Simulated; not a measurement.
# The 1T-NiSe2 monolayer between two gates

Aim: charge, voltage and capacitance of the 1T-NiSe2 monolayer in a field-effect set-up.

Program: an electronic-structure code. Level of theory: plane-wave DFT, PBE-D3(BJ), built-in PAW. Results are calculated unless marked as measured.

### 1. Set-up

The cell holds 3 atoms: 2 Se and 1 Ni. Its edges and angles: a = 3.550 Å, b = 3.550 Å, c = 35.441 Å, α = 90.0°, β = 90.0°, γ = 120.0°. Vacuum lies along c.

### 2. Relaxing the slab

The starting cell is a guess, so the in-plane lattice and the atoms are relaxed first, with the slab cut off from its images along the normal.

Input file input.yaml:

```yaml
crystal:
  lattice:
    - [3.55, 0.0, 0.0]
    - [-1.775, 3.0743901834, 0.0]
    - [0.0, 0.0, 35.4414840308]
  atoms:
    - { symbol: Se, position: [0.6666666667, 0.3333333333, 0.4683776781] }
    - { symbol: Ni, position: [0.0, 0.0, 0.5] }
    - { symbol: Se, position: [0.3333333333, 0.6666666667, 0.5316223219] }
  periodic: [true, true, false]
kpoints:
  mp_grid: { grid: [12, 12, 1] }
hamiltonian:
  xc: pbe
  dispersion: d3bj
scf:
  occupations: { method: fermi_dirac, width: 0.05 }
  convergence: { dr2_threshold: 1.0e-09 }
relax:
  f_tol: 0.004
  max_steps: 90
  cell: {}
output:
  write_potential: true
  write_density: true
  volumetric_format: npy
```

Run with:

```bash
$ dft run input.yaml --threads 4 --pin off --max-ram 16384MiB --backend cpu --events-out ev --progress --plain --runs-dir out
```

Numbers of over 12 decimals in the logs are rounded to 6 here.

The program printed:

```text
Warning: relax.cell: scf.convergence.dr2_threshold = 1e-9 eV is looser than the 2.00194948056e-10 eV advised for a relaxation that steers and ends on the stress (1e-10 eV for each atom of the cell: 3, times the square of relax.cell.stress_2d_tol = 0.05 N/m over 12.2 Å (the atoms' height at the walk's start and 5 Å past either face), 4.084e-2 GPa, over a crystal's default 0.05). What an SCF threshold leaves in a stress goes as its square root, and in the free energy as the threshold itself, and one threshold admits the most on a small cell: [figures from the program's tests cut] Set scf.convergence.dr2_threshold to 2.00194948056e-10 eV or tighter. [rest of the remark cut]
Engine: dft, aarch64-unknown-linux-gnu
Pseudopotentials: kind: paw
Pseudopotential: Se, paw, valence charge 16, recommended cutoff 420 eV (normal), Se.paw
Pseudopotential: Ni, paw, valence charge 18, recommended cutoff 420 eV (normal), Ni.paw
Functional definition: PBE
  parameter kappa = 0.804
  parameter beta = 0.066725
  exchange = pbe_x(kappa = kappa, mu = beta*pi^2/3)
  correlation = pbe_c(beta = beta)
Crystal: 3 atoms, lattice volume = 386.811 Å³
Basis set: ecut = 420 eV, 7481 PW (Γ), exchange–correlation on 48×48×480 points (8 copies of the dense FFT grid, shifted against one another)
Bands: 30, of which v1, the nominal top of the filled ones, is band 25 counted from 1 (24 counted from 0)
Symmetry: 12 space group operations
Space group: P-3m1 (ITA 164), of the structure as read, at distance tolerance 7.3e-5 Å
k-points: 19 of 144
Non-local potential: Se, projectors of the file, l = 0: 2, l = 1: 2, l = 2: 3, l = 3: 1
Non-local potential: Ni, projectors of the file, l = 0: 3, l = 1: 2, l = 2: 3, l = 3: 1
PAW form: soft (Blöchl's): semilocal exchange-correlation on the pseudo side does not see the compensation charge
PAW one-centre angular grid: Se, 590 points (default); XC on 64 Gauss nodes
PAW one-centre angular grid: Ni, 590 points (default); XC on 64 Gauss nodes
Initial density: superposition of atomic densities (neutral atoms: chi_scale 0, normalization atom), corrected by the library's trained network
Initial wavefunctions: pseudopotential atomic-orbital guess
Functional: x = pbe(κ = 0.804, μ = 0.219515), c = pbe(β = 0.066725)
SCF iter   1: F=—  HF=-16779.263462 eV  |F-HF|=—  |Δ(HF+E_count)|=         —  Δρ=3.42e-3  dr2=3.68e-2  ethr=1.77e-3  ⟨swp⟩=13.4  Hψ=3531  notcnv=0
preconditioner: auto → LDOS  [insulator: Δε(μ)=0.393 eV  Ē_g=8.981 eV  σ=0.050 eV  W_gap=0.96  n_scr=20 (ndim 8)  ℏωp=8.9 eV  f_vac=0.829  D(μ)=0.10/eV (n_scr^D=2)  ε∞_Penn≈2.0  β→1.0]
SCF iter   2: F=—  HF=-16779.268572 eV  |F-HF|=—  |Δ(HF+E_count)|=   5.11e-3  Δρ=7.91e-3  dr2=1.81e-1  ethr=7.35e-5  ⟨swp⟩=4.2  Hψ=1606  notcnv=0
SCF iter   3: F=—  HF=-16779.256038 eV  |F-HF|=—  |Δ(HF+E_count)|=   1.25e-2  Δρ=2.78e-3  dr2=2.26e-2  ethr=7.35e-5  ⟨swp⟩=3.6  Hψ=1317  notcnv=0
SCF iter   4: F=—  HF=-16779.254000 eV  |F-HF|=—  |Δ(HF+E_count)|=   2.04e-3  Δρ=2.97e-4  dr2=2.91e-4  ethr=4.52e-5  ⟨swp⟩=2.9  Hψ=953  notcnv=0
SCF iter   5: F=—  HF=-16779.253875 eV  |F-HF|=—  |Δ(HF+E_count)|=   1.26e-4  Δρ=2.40e-4  dr2=1.35e-4  ethr=5.82e-7  ⟨swp⟩=3.0  Hψ=964  notcnv=0
SCF iter   6: F=—  HF=-16779.253855 eV  |F-HF|=—  |Δ(HF+E_count)|=   1.99e-5  Δρ=4.73e-5  dr2=4.58e-6  ethr=2.70e-7  ⟨swp⟩=2.9  Hψ=817  notcnv=0
SCF iter   7: F=—  HF=-16779.253910 eV  |F-HF|=—  |Δ(HF+E_count)|=   5.48e-5  Δρ=7.21e-5  dr2=1.63e-5  ethr=9.17e-9  ⟨swp⟩=3.5  Hψ=1315  notcnv=0
SCF iter   8: F=—  HF=-16779.253908 eV  |F-HF|=—  |Δ(HF+E_count)|=   1.56e-6  Δρ=7.67e-6  dr2=2.15e-7  ethr=9.17e-9  ⟨swp⟩=3.2  Hψ=942  notcnv=0
SCF iter   9: F=—  HF=-16779.253908 eV  |F-HF|=—  |Δ(HF+E_count)|=   1.44e-7  Δρ=6.67e-7  dr2=3.43e-9  ethr=4.29e-10  ⟨swp⟩=2.8  Hψ=929  notcnv=0
SCF iter  10: F=-16779.253908 eV  HF=-16779.253908 eV  |F-HF|=6.48e-10  |Δ(HF+E_count)|=   9.55e-9  Δρ=1.29e-7  dr2=4.35e-11  ethr=2.00e-12  ⟨swp⟩=12.4  Hψ=4543  notcnv=0
SCF 1 converged in 10 iterations: F = -16779.253908 eV  dr2 = 4.35e-11
  greatest PAW one-centre occupation: 1.000 electrons in one spin orbital (limit 2), on the Ni atom at site 1 (counted from 0), in its partial waves of l = 1
relax step   1: F+E_penalty+E_count = -16779.25390828 eV  Δ(F+E_penalty+E_count) = +0.000e0 eV  max|allowed force component| = 1.262e0 eV/Å  Δτ_max = 0.0000 Å  P = +1.935 N/m  Ω = 386.811 Å³  fix = [c, alpha, beta]  reactions: c +0.000 N/m  (10 SCF iters, accepted)
Crystal: 3 atoms, lattice volume = 373.921 Å³
Basis set: ecut = 420 eV, 7277 PW (Γ), exchange–correlation on 48×48×480 points (8 copies of the dense FFT grid, shifted against one another)
Initial density: handed on by an earlier stage of this run
Initial wavefunctions: those handed on with the density
iter 1 solved again at ethr=8.96e-5 eV; its pass at ethr=3.10e-3 eV (dr2=4.48e-2 eV) is discarded
SCF iter   1: F=—  HF=-16779.406890 eV  |F-HF|=—  |Δ(HF+E_count)|=         —  Δρ=5.67e-3  dr2=4.64e-2  ethr=8.96e-5  ⟨swp⟩=3.0  Hψ=3797  notcnv=0
preconditioner: auto → LDOS  [metal: Δε(μ)=0.097 eV  Ē_g=8.802 eV  σ=0.050 eV  W_gap=0.39  n_scr=22 (ndim 8)  ℏωp=9.0 eV  f_vac=0.820  D(μ)=0.60/eV (n_scr^D=6)  β→1.0]
SCF iter   2: F=—  HF=-16779.413919 eV  |F-HF|=—  |Δ(HF+E_count)|=   7.03e-3  Δρ=7.41e-3  dr2=1.44e-1  ethr=8.96e-5  ⟨swp⟩=3.2  Hψ=1203  notcnv=0  recentre
SCF iter   3: F=—  HF=-16779.402609 eV  |F-HF|=—  |Δ(HF+E_count)|=   1.13e-2  Δρ=3.29e-3  dr2=2.62e-2  ethr=8.96e-5  ⟨swp⟩=3.5  Hψ=1391  notcnv=0  defer=1
SCF iter   4: F=—  HF=-16779.400512 eV  |F-HF|=—  |Δ(HF+E_count)|=   2.10e-3  Δρ=3.39e-4  dr2=3.85e-4  ethr=5.23e-5  ⟨swp⟩=2.2  Hψ=894  notcnv=0  defer=1
SCF iter   5: F=—  HF=-16779.400494 eV  |F-HF|=—  |Δ(HF+E_count)|=   1.85e-5  Δρ=9.40e-5  dr2=2.79e-5  ethr=7.70e-7  ⟨swp⟩=3.1  Hψ=1208  notcnv=0  defer=1
SCF iter   6: F=—  HF=-16779.400507 eV  |F-HF|=—  |Δ(HF+E_count)|=   1.32e-5  Δρ=1.70e-5  dr2=1.19e-6  ethr=5.58e-8  ⟨swp⟩=3.3  Hψ=1109  notcnv=0  defer=1
SCF iter   7: F=—  HF=-16779.400536 eV  |F-HF|=—  |Δ(HF+E_count)|=   2.94e-5  Δρ=2.87e-6  dr2=4.08e-8  ethr=2.38e-9  ⟨swp⟩=3.2  Hψ=1073  notcnv=0  defer=1
SCF iter   8: F=—  HF=-16779.400537 eV  |F-HF|=—  |Δ(HF+E_count)|=   6.22e-7  Δρ=2.61e-6  dr2=1.77e-8  ethr=8.16e-11  ⟨swp⟩=3.1  Hψ=1197  notcnv=0  defer=1
SCF iter   9: F=—  HF=-16779.400537 eV  |F-HF|=—  |Δ(HF+E_count)|=   2.23e-7  Δρ=6.15e-7  dr2=1.17e-9  ethr=3.54e-11  ⟨swp⟩=2.3  Hψ=795  notcnv=0  defer=1
SCF iter  10: F=-16779.400537 eV  HF=-16779.400537 eV  |F-HF|=4.81e-9  |Δ(HF+E_count)|=   1.03e-9  Δρ=1.10e-7  dr2=3.48e-11  ethr=2.00e-12  ⟨swp⟩=10.4  Hψ=3910  notcnv=0
[...]
SCF iter   2: F=—  HF=-16779.401251 eV  |F-HF|=—  |Δ(HF+E_count)|=   1.64e-5  Δρ=7.46e-5  dr2=9.23e-6  ethr=1.52e-7  ⟨swp⟩=2.3  Hψ=1110  notcnv=0
SCF iter   3: F=—  HF=-16779.401248 eV  |F-HF|=—  |Δ(HF+E_count)|=   3.14e-6  Δρ=2.56e-5  dr2=1.88e-6  ethr=1.85e-8  ⟨swp⟩=3.0  Hψ=1203  notcnv=0
SCF iter   4: F=—  HF=-16779.401277 eV  |F-HF|=—  |Δ(HF+E_count)|=   2.93e-5  Δρ=2.13e-5  dr2=1.01e-6  ethr=3.77e-9  ⟨swp⟩=3.0  Hψ=1231  notcnv=0
SCF iter   5: F=—  HF=-16779.401277 eV  |F-HF|=—  |Δ(HF+E_count)|=   2.03e-7  Δρ=3.60e-6  dr2=1.27e-7  ethr=2.01e-9  ⟨swp⟩=2.1  Hψ=740  notcnv=0
SCF iter   6: F=—  HF=-16779.401277 eV  |F-HF|=—  |Δ(HF+E_count)|=   7.07e-8  Δρ=1.23e-6  dr2=9.29e-9  ethr=2.53e-10  ⟨swp⟩=3.3  Hψ=1035  notcnv=0
SCF iter   7: F=—  HF=-16779.401277 eV  |F-HF|=—  |Δ(HF+E_count)|=   4.85e-8  Δρ=7.61e-7  dr2=2.68e-9  ethr=1.86e-11  ⟨swp⟩=3.3  Hψ=1266  notcnv=0
SCF iter   8: F=-16779.401277 eV  HF=-16779.401277 eV  |F-HF|=5.17e-10  |Δ(HF+E_count)|=   1.23e-8  Δρ=2.39e-7  dr2=1.70e-10  ethr=2.00e-12  ⟨swp⟩=10.7  Hψ=3864  notcnv=0
SCF 3 converged in 8 iterations: F = -16779.401277 eV  dr2 = 1.70e-10
relax step   3: F+E_penalty+E_count = -16779.40127707 eV  Δ(F+E_penalty+E_count) = -7.399e-4 eV  max|allowed force component| = 1.693e-2 eV/Å  Δτ_max = 0.0083 Å  P = -0.042 N/m  Ω = 374.360 Å³  energy of the carried Pulay correction = +2.810e-4 eV  fix = [c, alpha, beta]  reactions: c -0.000 N/m  (8 SCF iters, accepted)
[...]
relax step   4: F+E_penalty+E_count = -16779.40130456 eV  Δ(F+E_penalty+E_count) = -2.749e-5 eV  max|allowed force component| = 3.701e-4 eV/Å  Δτ_max = 0.0020 Å  P = -0.001 N/m  Ω = 374.465 Å³  energy of the carried Pulay correction = +2.786e-4 eV  fix = [c, alpha, beta]  reactions: c -0.000 N/m  (6 SCF iters, accepted)
Initial wavefunctions: pseudopotential atomic-orbital guess (no wavefunctions were taken with the density)
iter 1 solved again at ethr=3.96e-7 eV; its pass at ethr=3.10e-3 eV (dr2=1.98e-4 eV) is discarded
SCF iter   1: F=—  HF=-16779.400990 eV  |F-HF|=—  |Δ(HF+E_count)|=         —  Δρ=1.10e-5  dr2=7.91e-8  ethr=3.96e-7  ⟨swp⟩=5.9  Hψ=5421  notcnv=0
eigensolver tolerance schedule: the retry pair's looser diagonalisation over-reported the residual by 2505.88 of it (diagonalisation noise at 0.47 of the residual, at the tolerance the schedule requests for it); recorded, not acted on — ethr = c·dr2/N_el stays at c = 1.0e-1
preconditioner: auto → LDOS  [metal: Δε(μ)=0.092 eV  Ē_g=8.823 eV  σ=0.050 eV  W_gap=0.37  n_scr=22 (ndim 8)  ℏωp=9.0 eV  f_vac=0.821  D(μ)=0.61/eV (n_scr^D=6)  β→1.0]
SCF iter   2: F=—  HF=-16779.401045 eV  |F-HF|=—  |Δ(HF+E_count)|=   5.47e-5  Δρ=6.56e-5  dr2=1.13e-5  ethr=1.58e-10  ⟨swp⟩=5.1  Hψ=1941  notcnv=0
SCF iter   3: F=—  HF=-16779.401043 eV  |F-HF|=—  |Δ(HF+E_count)|=   2.24e-6  Δρ=3.70e-5  dr2=3.92e-6  ethr=1.58e-10  ⟨swp⟩=4.0  Hψ=1384  notcnv=0
SCF iter   4: F=—  HF=-16779.401044 eV  |F-HF|=—  |Δ(HF+E_count)|=   8.28e-7  Δρ=1.02e-5  dr2=2.68e-7  ethr=1.58e-10  ⟨swp⟩=3.0  Hψ=1238  notcnv=0
SCF iter   5: F=—  HF=-16779.401044 eV  |F-HF|=—  |Δ(HF+E_count)|=   1.76e-7  Δρ=2.05e-6  dr2=1.29e-8  ethr=1.58e-10  ⟨swp⟩=2.5  Hψ=928  notcnv=0
SCF iter   6: F=—  HF=-16779.401044 eV  |F-HF|=—  |Δ(HF+E_count)|=   5.21e-8  Δρ=7.39e-7  dr2=1.38e-9  ethr=2.57e-11  ⟨swp⟩=2.1  Hψ=745  notcnv=0
iter 7 met the thresholds in force, and the SCF goes on: an eigenvalue changes by 2.16 meV, over its tolerance of 1.05 meV (output.eigenvalues, Limitations)
SCF iter   7: F=-16779.401044 eV  HF=-16779.401044 eV  |F-HF|=3.60e-10  |Δ(HF+E_count)|=   5.90e-9  Δρ=1.53e-7  dr2=5.59e-11  ethr=2.00e-12  ⟨swp⟩=16.9  Hψ=4557  notcnv=0
iter 8 met the thresholds in force, and the SCF goes on: an eigenvalue changes by 1.86 meV, over its tolerance of 1.00 meV (output.eigenvalues, Limitations)
SCF iter   8: F=-16779.401044 eV  HF=-16779.401044 eV  |F-HF|=3.75e-10  |Δ(HF+E_count)|=    0.00e0  Δρ=9.78e-9  dr2=2.13e-13  ethr=1.00e-12  ⟨swp⟩=8.0  Hψ=3293  notcnv=0
Mixer restart at iter 8: flushing history
SCF iter   9: F=-16779.401044 eV  HF=-16779.401044 eV  |F-HF|=1.46e-11  |Δ(HF+E_count)|=  5.31e-10  Δρ=4.26e-8  dr2=7.47e-12  ethr=1.00e-12  ⟨swp⟩=6.8  Hψ=3039  notcnv=0
SCF 5 converged in 9 iterations: F = -16779.401044 eV  dr2 = 7.47e-12
relax step   5: F+E_penalty+E_count = -16779.40104392 eV  Δ(F+E_penalty+E_count) = +2.606e-4 eV  max|allowed force component| = 4.936e-4 eV/Å  Δτ_max = 0.0000 Å  P = +0.000 N/m  Ω = 374.465 Å³  fix = [c, alpha, beta]  reactions: c +0.000 N/m  stress off target by 3.84e-4 N/m on what of the cell is left free  SCF on the basis re-selected at this cell (its energy is not comparable with the rows above)  (9 SCF iters)
basis re-selected at this cell: Δ(F+E_penalty+E_count) = +2.606e-4 eV, ΔP = +0.001 N/m vs the last step (what re-selecting the basis moved, of the pressure what is left beyond the Pulay correction that the steps carried, after the strain that the cell walked since its last selection, with what the two solves' SCF thresholds leave and, on support functions, any second-order correction that the steps lacked; it is no m [...]
SCF converged after 9 iterations
an eigenvalue changed by more than its tolerance at an iteration that met the thresholds in force, so the SCF went on 2 times, its first undamped step at iteration 8: the last check found none over its tolerance
Free energy (F): -16779.401044 eV
Harris-Foulkes:  -16779.401044 eV  (|F-HF|=1.46e-11)
Internal energy: -16779.395370 eV  (E = F + TS)
E sigma→0 (E₀):  -16779.398207 eV
Entropy (-TS):   -0.005674 eV (-1.891 meV/atom)
Fermi energy:    -4.898147 eV
--- Per-component energies (eV) ---
  E_band       = -1911.208635
  E_kinetic    = 518.601209
  E_local      = -171273.848942  (includes V_loc(G=0)·N_el)
  E_nonlocal   = -556.568280
  E_hartree    = 84896.024960
  E_xc         = -292.927115
  E_vxc        = -305.325587  (∫ρ·V_xc dr)
  E_paw        = -5451.647633  (= ΣΔE_a)
  E_vpaw       = -86.115861  (= ΣTr[D̂ρ^β])
  E_aug_tail   = -0.000647  (compensation charges beyond the density's cutoff)
  E_ewald      = 75381.766903
  E_disp       = -0.795825  (pairwise vdW)
  E_smearing   = -0.005674  (= −TS)
  E_closure    = -0.000000  (closes the sum)
  Σ components = -16779.401044   (vs F -16779.401044, Δ=0.00e0)
--- Forces (eV/Å), atoms counted from 1 ---
  atom   1  Se     0.00000000     0.00000000    -0.00049358
  atom   2  Ni     0.00000000     0.00000000     0.00000000
  atom   3  Se     0.00000000    -0.00000000     0.00049358
  max |Σ_I F_I| component: 5.78e-19 eV/Å
--- 2D stress c σ (N/m, compression-positive) ---
        0.000384      -0.000000       0.000000
       -0.000000       0.000384       0.000000
        0.000000       0.000000       0.000000
  P = ½ c Tr σ = 0.0004 N/m
--- Band table (eV; the first three rows and the last of 19) ---
  k-point 0: bands = [... 21 lower, -6.6972, -5.9858, -4.9026, -4.9026, -3.3440, -3.3440, -0.7186, -0.3831, ... 1 higher]
  k-point 1: bands = [... 21 lower, -6.7773, -5.8549, -5.3038, -5.0233, -3.7658, -3.3903, -0.5578, -0.2766, ... 1 higher]
  k-point 2: bands = [... 21 lower, -7.0127, -5.9761, -5.5450, -5.3630, -4.5669, -3.4747, -0.1862, 0.0073, ... 1 higher]
  k-point 18: bands = [... 21 lower, -8.1355, -7.3307, -6.6589, -6.6589, -4.4982, -4.4982, 1.0163, 2.7156, ... 1 higher]
  the weakly bound empty levels are not read free of the cell's end (no_gap_told)
--- Relaxed structure (4 steps of the walk, 4 accepted, 1 SCFs on fresh bases) ---
  F+E_penalty+E_count = -16779.40104392 eV   max|allowed force component| = 4.936e-4 eV/Å   (the final SCF, on the basis selected at the relaxed cell)
  cell:  # Å, volume = 374.4653 Å³
    - [3.492887, 0, 0]
    - [-1.746443, 3.024929, 0]
    - [0, 0, 35.4414840308]
  atoms:
    - { symbol: Se, position: [0.666667, 0.333333, 0.464487] }
    - { symbol: Ni, position: [0, 0, 0.500000] }
    - { symbol: Se, position: [0.333333, 0.666667, 0.535513] }
```

Run time: 21 s. Hardware: 4 threads of Arm Neoverse V1, shared host; peak memory 0.78 GiB.

This run has no spin polarisation, although Ni can carry a moment.

Step by step:

```csv
step,energy less that of the first step (eV),largest force component (eV/Å),volume (Å³)
1,0.0000,1.2618,386.81
2,-0.1466,0.0851,373.92
3,-0.1474,0.0169,374.36
4,-0.1474,0.0004,374.47
5*,-0.1471,0.0005,374.47
```

Relaxation steps marked * repeat the geometry before them on a plane-wave basis chosen anew for their cell, so energy and pressure can jump there.

Forces are held to the 12 operations that the run works with; a distortion that breaks them can't arise in this run.

| cell as run | before | after | change |
| --- | --- | --- | --- |
| a (Å) | 3.550 | 3.493 | -1.6 % |
| b (Å) | 3.550 | 3.493 | -1.6 % |

The atoms that moved most (Å, along periodic axes as changes of fractional coordinates times the final cell, across vacuum about the mean position):

| atom | dx | dy | dz | length |
| --- | --- | --- | --- | --- |
| Se1 | 0.000 | 0.000 | -0.138 | 0.138 |
| Se3 | 0.000 | 0.000 | 0.138 | 0.138 |

Final coordinates:

```xyz
3
Lattice="3.4929 0.0000 0.0000 -1.7464 3.0249 0.0000 0.0000 0.0000 35.4415" Properties=species:S:1:pos:R:3
Se    1.7464    1.0083   16.4621
Ni    0.0000    0.0000   17.7207
Se    0.0000    2.0166   18.9794
```

This step gave:

- energy at zero smearing: -16779.3982 eV

The lattice constant a goes from 3.550 to 3.493 Å.

(Part 1 of 4 ends here.)

[Logs are printed without paths, hosts, clocks, repeated set-up lines and the standing remarks that a program may print on its own settings, such as how far it seeks lower states.]

[Hosts, paths, dates, database ids (printed as entryN), source tags and the programs' standing remarks are cut or masked in the printed files.]

[Maps of the electrostatic potential energy from the program leave out the sawtooth potential of an applied field or a dipole correction, so their vacuum need not be flat; planar profiles and work functions include it.]
